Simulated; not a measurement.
```json
{"subject": "PtWAu in the AlB2 type: phonon-mediated transition temperature", "lattice_ang": [[4.5467, 0.0, 0.0], [-2.2733, 3.9375, 0.0], [0.0, 0.0, 2.7197]], "atoms": [["W", 1.0, 0.0, 0.0], ["Au", 0.3333, 0.6667, 0.5], ["Pt", 0.6667, 0.3333, 0.5]], "method": "DFT PBE, scalar-relativistic, plane waves, PAW; PAW set soft_1", "program": "unnamed code", "settings_of_one_run": "cutoff 420 eV, 9×9×12 k-mesh, Methfessel-Paxton occupations, smearing width 0.2 eV, 12×12×16 scattering mesh, 3×3×3 q-mesh, PAW set soft 1", "cost": "9 runs, 50 min in all on 4 threads of Arm Neoverse V1, shared host (the runs of this entry)", "notes": "The structure was built from a prototype and need not be the compound’s stable phase. The program’s warnings: eigensolver not converged. The resistivity is not converged: the component that moves most changes by 14 % between the two finest meshes at 300 K. No spin–orbit coupling, which matters for Au, Pt and W. The structure is a hand-built model. By the run’s own test λ is not converged in the fine mesh: it moves by 17 % between the two finest, and by up to 41 % in the other runs. The run’s transport test calls it not converged in the mesh; ρ(300 K) moves by 14 % in the component that moves most. In 3 of the runs shown, the last among them, the self-energy step met imaginary modes and the program fell back to plain Fourier phonons, a sign of a lattice near an instability that the q mesh may not hold. The compound is a prototype filled by a generator; whether it can be made, and whether it orders so, was not tested. μ* is a typed number, phonons are harmonic, and spin fluctuations are left out; at μ* = 0.13 McMillan’s formula turns 1 % in λ into about 15 % in Tc.", "results": {"meshes": "q 3×3×3, k 9×9×12, scattering 12×12×16", "coupling_constant_lambda": "0.304", "log_mean_phonon_energy_omega_log": "10.3 meV", "allen_dynes_tc_at_mu_star_0p1": "0.0657 K", "allen_dynes_tc_at_mu_star_0p13": "0.0114 K"}}
```

[Logs are printed without paths, hosts, clocks, repeated set-up lines and the standing remarks that a program may print on its own settings, such as how far it seeks lower states.]

[Hosts, paths, dates, database ids (printed as entryN), source tags and the programs' standing remarks are cut or masked in the printed files.]
